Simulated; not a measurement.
Computed results, one entry a study.

```
Simulated STM of Fe monolayer on V(100), started antiferromagnetic
1.0
     4.27092    0.00000    0.00000
     0.00000    4.27092    0.00000
     0.00000    0.00000   24.42565
V Fe
10 2
Direct
  0.00000 0.50000 0.34799
  0.50000 0.00000 0.34799
  0.00000 0.00000 0.40982
  0.50000 0.50000 0.40982
  0.00000 0.50000 0.46901
  0.50000 0.00000 0.46901
  0.00000 0.00000 0.52920
  0.50000 0.50000 0.52919
  0.00000 0.50000 0.59302
  0.50000 0.00000 0.59302
  0.00000 0.00000 0.63887
  0.50000 0.50000 0.63887
# method: plane-wave DFT, PBE, built-in PAW; Tersoff-Hamann images (and 1 further level or step)
# program: unnamed code
# settings of one run: cutoff 420 eV, 14×14×1 k-mesh, Fermi-Dirac occupations, smearing width 0.05 eV, collinear spin, surface Fe monolayer on V(100), started antiferromagnetic, biases (-0.05, -0.4, -1.2, 0.05, 0.4, 1.2) V, heights (3, 5) Å, starting moments 0 0 0 0 0 0 0 0 0 0 3 -3 μB
# cost: 4 runs, 36 min in all on 4 threads of Intel Xeon 6975P-C (Granite Rapids), shared host (the runs of this entry)
# notes: In doubt: warnings of the run leave room for a lower electronic state, so energies may not be the lowest and differences between runs may mislead. The run is spin-polarised, with a total moment of 0.00 μB a cell (absolute 3.26). The program’s warnings: look outside group, minimisation memory short and negative dielectric reading. Windows of 0.1 eV or less hold few states of the mesh, so their images are sensitive to sampling. The in-plane cell was held at the value typed in, not relaxed. The program flags that a lower electronic or magnetic state may exist in some of these runs, so differences between them are in doubt.
# work function: 4.10 eV
# filled states, sample bias -0.05 V, setpoint the mean density at 3 Å: corrugation 0.12 Å, highest over Fe
# filled states, sample bias -0.05 V, setpoint the mean density at 5 Å: corrugation 0.016 Å, highest over Fe
# filled states, sample bias -0.4 V, setpoint the mean density at 3 Å: corrugation 0.097 Å, highest over Fe
# filled states, sample bias -0.4 V, setpoint the mean density at 5 Å: corrugation 0.0098 Å, too flat to name a site
# filled states, sample bias -1.2 V, setpoint the mean density at 3 Å: corrugation 0.045 Å, highest over Fe
# filled states, sample bias -1.2 V, setpoint the mean density at 5 Å: corrugation 0.0014 Å, too flat to name a site
# empty states, sample bias +0.05 V, setpoint the mean density at 3 Å: corrugation 0.25 Å, highest over V
# empty states, sample bias +0.05 V, setpoint the mean density at 5 Å: corrugation 0.094 Å, highest over V
# empty states, sample bias +0.4 V, setpoint the mean density at 3 Å: corrugation 0.13 Å, highest over Fe
# empty states, sample bias +0.4 V, setpoint the mean density at 5 Å: corrugation 0.016 Å, highest over Fe
# empty states, sample bias +1.2 V, setpoint the mean density at 3 Å: corrugation 0.17 Å, highest over Fe
# empty states, sample bias +1.2 V, setpoint the mean density at 5 Å: corrugation 0.028 Å, highest over Fe
```

[Logs are printed without paths, hosts, clocks, repeated set-up lines and the standing remarks that a program may print on its own settings, such as how far it seeks lower states.]

[Hosts, paths, dates, database ids (printed as entryN), source tags and the programs' standing remarks are cut or masked in the printed files.]
